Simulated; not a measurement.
# Simulated STM of Ir(533), part 3 of 3

Wanted: filled- and empty-state images of Ir(533).

Plane-wave DFT, LDA, built-in PAW (the session's first sound run).

So far, work function, upper face (eV): step 2 (relaxation) 5.59.

### Step 3. Images and spectra (continued)

Level of this step: plane-wave DFT, LDA, built-in PAW; Tersoff-Hamann images.

Band density in the ca plane at fractional y = 0.956, with atoms of Ir within 0.2 Å of it.

Ten steps, logarithmic in the rise over the least value, from '0' (0.00 Å⁻³) to '9' (0.32 Å⁻³), each cell a mean:
```
00000000001123455543689998535554432100000000
00000000001234568864479986457876532100000000
00000000001235789986457764478998643100000000
00000000001246899998434543589999753100000000
00000000001245799997435543589998753100000000
00000000001235689986457875468997643100000000
00000000001234567764579987446776532100000000
00000000001123445543689998534554432100000000
```
Columns run along c (16.0 Å, from fractional 0.13 to 0.83 of the cell), rows up along a (2.7 Å). Atoms in or near the plane, at fractional coordinates: Ir at (0.40, 0.49), Ir at (0.50, 0.98), Ir at (0.59, 0.47).

By hand: a state at energy E under a flat barrier decays with κ = 0.512 √(barrier in eV) Å⁻¹. For the window at +0.1 V the mean barrier is 5.60 − (+0.05) = 5.55 eV, so κ = 1.21 Å⁻¹ for states at the zone centre; the fit gives 1.33 Å⁻¹. It is larger, as for states with momentum along the surface, which decay faster.

Over the biases and setpoints the corrugation runs from 1.2 to 1.4 Å.

### Step 4. A changed input

A run with a changed input: it repeats the earlier run that gave the images with kpoints.mp_grid.grid from [22, 8, 1] to [6, 2, 1]; its output block differs too.

input.yaml reads:

```yaml
crystal:
  lattice:
    - [2.71529004, 0.0, 0.0]
    - [-1.35764502, 8.90267376, 0.0]
    - [0.0, 0.0, 22.8559451008]
  atoms:
    - { symbol: Ir, position: [0.11627907, 0.23255814, 0.371894488] }
    - { symbol: Ir, position: [0.488372095, 0.97674419, 0.3975155904] }
    - { symbol: Ir, position: [0.860465115, 0.72093023, 0.4231366928] }
    - { symbol: Ir, position: [0.2345081096, 0.4687660909, 0.4439121215] }
    - { symbol: Ir, position: [0.6085630983, 0.2170467807, 0.4689025723] }
    - { symbol: Ir, position: [0.9781352346, 0.9561713862, 0.495077633] }
    - { symbol: Ir, position: [0.3468646514, 0.6940253684, 0.5204781666] }
    - { symbol: Ir, position: [0.7213912875, 0.4429274796, 0.546390696] }
    - { symbol: Ir, position: [0.0941227398, 0.188390153, 0.5673281842] }
    - { symbol: Ir, position: [0.4688285276, 0.9370797761, 0.5932744027] }
    - { symbol: Ir, position: [0.8464079331, 0.6928008727, 0.6158645269] }
kpoints:
  mp_grid: { grid: [6, 2, 1] }
hamiltonian:
  xc: lda
scf:
  occupations: { method: fermi_dirac, width: 0.05 }
  convergence: { dr2_threshold: 1.0e-09 }
  n_extra_bands: 23
efield:
  axis: 3
  dipole_correction: true
  ramp_position: 0.97
  ramp_width: 0.06
output:
  band_densities: [{ e_range: [-0.5, 0] }, { e_range: [0, 0.5] }]
  write_potential: true
  write_density: true
  volumetric_format: npy
```

Command:

```bash
> dft run input.yaml --threads 4 --pin off --max-ram 6144MiB --backend cpu --events-out ev --progress --plain --runs-dir out
```

Numbers of over 12 decimals in the logs are rounded to 6 here.

The program printed:

```text
[...]
Crystal: 11 atoms, lattice volume = 552.505 Å³
Basis set: ecut = 420 eV, 10849 PW (Γ)
Bands: 117, of which v1, the nominal top of the filled ones, is band 94 counted from 1 (93 counted from 0)
Symmetry: 1 space group operations
[...]
k-points: 8 of 12 (time reversal used)
[...]
SCF iter   1: F=—  HF=-128287.390417 eV  |F-HF|=—  |Δ(HF+E_count)|=         —  Δρ=8.15e-3  dr2=6.92e-1  ethr=1.77e-3  p=-0.003 e·Å  D=-8.21e-4 V/Å  ΔV_dip=0.02 eV  dr2_dipole=9.01e-6  V_vac-E_F(+/−)=5.26/5.24 eV  ⟨swp⟩=8.4  Hψ=4334  notcnv=0  defer=35
[...]
SCF iter  11: F=-128287.331782 eV  HF=-128287.331782 eV  |F-HF|=6.55e-10  |Δ(HF+E_count)|=   6.14e-9  Δρ=2.34e-7  dr2=5.76e-10  ethr=1.00e-12  p=-0.005 e·Å  D=-1.50e-3 V/Å  ΔV_dip=0.03 eV  dr2_dipole=9.39e-12  V_vac-E_F(+/−)=5.60/5.56 eV  ⟨swp⟩=16.5  Hψ=3284  notcnv=0
SCF 1 converged in 11 iterations: F = -128287.331782 eV  dr2 = 5.76e-10
[...]
SCF converged after 11 iterations
Free energy (F): -128287.331782 eV
[...]
Internal energy: -128287.216188 eV  (E = F + TS)
E sigma→0 (E₀):  -128287.273985 eV
Entropy (-TS):   -0.115593 eV (-10.508 meV/atom)
Fermi energy:    3.131131 eV
Dipole field:    D = -0.001494 V/Å  (p = -0.004562 e·Å, saw-weighted, corrected)
Work function:   Φ+ = 5.5971 eV   Φ− = 5.5630 eV
[...]
--- Band table (eV; the first three rows and the last of 8) ---
  k-point 0: bands = [... 90 lower, 2.3689, 2.4364, 2.5280, 2.6925, 2.9570, 3.0037, 3.1787, 3.3255, ... 19 higher]
  k-point 1: bands = [... 90 lower, 2.4064, 2.6048, 2.6678, 2.7400, 3.0229, 3.0438, 3.2940, 3.4932, ... 19 higher]
  k-point 2: bands = [... 90 lower, 2.2398, 2.4802, 2.5895, 2.6362, 2.7738, 2.9047, 3.3247, 3.4329, ... 19 higher]
  k-point 7: bands = [... 90 lower, 3.6659, 3.6820, 3.7862, 3.7901, 4.1371, 4.1612, 4.3061, 4.3620, ... 19 higher]
--- Band densities, each state counted as filled ---
  window                                       electrons  max residual (eV)  cut levels
  e_range: [-0.5, 0]                            6.833333             3.7e-6           0
  e_range: [0, 0.5]                             8.166667             4.4e-5           0
```

It took 33 s on 4 threads of Arm Neoverse N1, shared host; peak memory 1.6 GiB; 2.1 min of CPU time.

```
                      quantity   this run  earlier run  difference
work function, upper face (eV)      5.597        5.600     -0.0028
work function, lower face (eV)      5.563        5.558      0.0051
 dipole along the normal (e·Å)  -0.004562    -0.005611      0.0010
decay constant at -0.5 V (Å⁻¹)      1.290        1.307      -0.017
decay constant at +0.5 V (Å⁻¹)      1.307        1.270       0.037
```

What moves beyond 0.01 in its unit (for the dipole 0.5 % and 5e-5 e·Å): dipole along the normal (+0.00105 e·Å), decay constant at +0.5 V (+0.0369 Å⁻¹) and decay constant at -0.5 V (-0.017 Å⁻¹).

The change shows in the results, which are not taken further.

### Step 5. What came out

| Quantity | Value |
| --- | --- |
| work function | 5.60 eV |
| filled states, sample bias -0.1 V, setpoint the mean density at 4 Å | corrugation 1.4 Å, highest over Ir |
| filled states, sample bias -0.5 V, setpoint the mean density at 4 Å | corrugation 1.2 Å, highest over Ir |
| filled states, sample bias -1 V, setpoint the mean density at 4 Å | corrugation 1.2 Å, highest over Ir |
| empty states, sample bias +0.1 V, setpoint the mean density at 4 Å | corrugation 1.4 Å, highest over Ir |
| empty states, sample bias +0.5 V, setpoint the mean density at 4 Å | corrugation 1.4 Å, highest over Ir |
| empty states, sample bias +1 V, setpoint the mean density at 4 Å | corrugation 1.3 Å, highest over Ir |

The bright spots lie over Ir in the filled states and over Ir in the empty states, with corrugations from 1.2 to 1.4 Å. Between 3 and 5 Å the density falls as exp(−2κz) with κ from 1.24 to 1.33 Å⁻¹, so the current drops by a factor of 12 to 14 per ångström. On this stepped face the corrugation is mostly the profile of the step. Windows of 0.1 eV or less hold few states of the mesh, so their images are sensitive to sampling. The Tersoff-Hamann model takes an s-wave tip and leaves out forces between tip and sample. Images nearer than 3 Å are at the edge of what it can describe. The in-plane cell was held at the value typed in, not relaxed. Spin-orbit coupling is left out, which matters for the bands of elements this heavy.

[Logs are printed without paths, hosts, clocks, repeated set-up lines and the standing remarks that a program may print on its own settings, such as how far it seeks lower states.]

[Hosts, paths, dates, database ids (printed as entryN), source tags and the programs' standing remarks are cut or masked in the printed files.]
